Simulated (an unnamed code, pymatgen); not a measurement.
# Thermal motion in the pattern of Ni2Bi

Space group P-3m1 (no. 164), a = 4.0108 Å, c = 3.5992 Å.

```
site  atom    x    y       z
  1a    Bi    0    0       0
  2d    Ni  2/3  1/3  0.4154
```

A made-up structure: cell and coordinates come from a PBE relaxation of a made-up starting structure.

Calculated with pymatgen: kinematic powder X-ray diffraction, neutral independent atoms without anomalous dispersion, Lorentz-polarisation factor of an unpolarised beam without monochromator. In this Laue class inequivalent planes fall at the same angle; a line is named by one strong member, which may differ between radiations.

Radiation: Cu Kα (mean) X-rays, λ = 1.54184 Å; lines of intensity 1 or more, those present in all columns. Columns: (0) no thermal factor; (1) isotropic B of 0.75 Å² (Bi) and 1.43 Å² (Ni); (2) isotropic B of 1.5 Å² (Bi) and 2.86 Å² (Ni); (3) larger B, to be found. The cell is held.

```csv
2θ (°),hkl,s² (Å⁻²),I (0),I (1),I (2),I (3)
24.74,001,0.0193,4.9,5.3,5.7,6.6
25.65,100,0.0207,31.7,33.5,35.4,39.5
35.93,101,0.0400,100.0,100.0,100.0,100.0
45.22,110,0.0622,41.1,39.0,37.1,33.5
50.73,002,0.0772,6.3,5.9,5.5,4.9
52.22,111,0.0815,4.8,5.1,5.4,5.8
52.70,200,0.0829,5.0,4.9,4.9,4.8
57.69,012,0.0979,14.5,13.4,12.3,10.5
59.06,021,0.1022,23.8,21.3,19.1,15.4
70.28,112,0.1394,14.4,12.1,10.2,7.2
71.92,210,0.1451,4.2,4.0,3.6,3.0
76.18,202,0.1601,6.6,5.5,4.6,3.3
77.37,211,0.1643,22.0,17.6,14.2,9.3
83.49,300,0.1865,6.9,5.2,3.9,2.2
85.66,103,0.1944,6.6,5.1,4.0,2.5
88.76,301,0.2058,1.5,1.4,1.4,1.1
```

**Question.** What mean B follows from the first and last columns?

ln(I/I₀) falls as −2B s², with s = sin θ/λ. The slope over the lines that keep I > 1.5 is -7.26 Å², so B ≈ 3.63 Å². The last column used isotropic B of 3 Å² (Bi) and 5.72 Å² (Ni); the stronger scatterers weigh most. In terms of ⟨u²⟩ = B/8π², that is 0.0460 Å².

Wall times in the study that this comes from, which may hold more runs than are used here (Ni2Bi), all on 4 threads of Arm Neoverse V2, shared host:

| program | run | level | atoms | k-mesh | cutoff | runs | wall time |
| --- | --- | --- | --- | --- | --- | --- | --- |
| pymatgen | X-ray powder pattern | – | – | – | – | 4 | 1 to 1.1 s each |
| unnamed code | cell relaxation | PBE, spin-polarised | 3 | 7×7×9 | 420 eV | 1 | 49 s |

[Logs are printed without paths, hosts, clocks, repeated set-up lines and the standing remarks that a program may print on its own settings, such as how far it seeks lower states.]

[A formula made up here can match a known compound.]
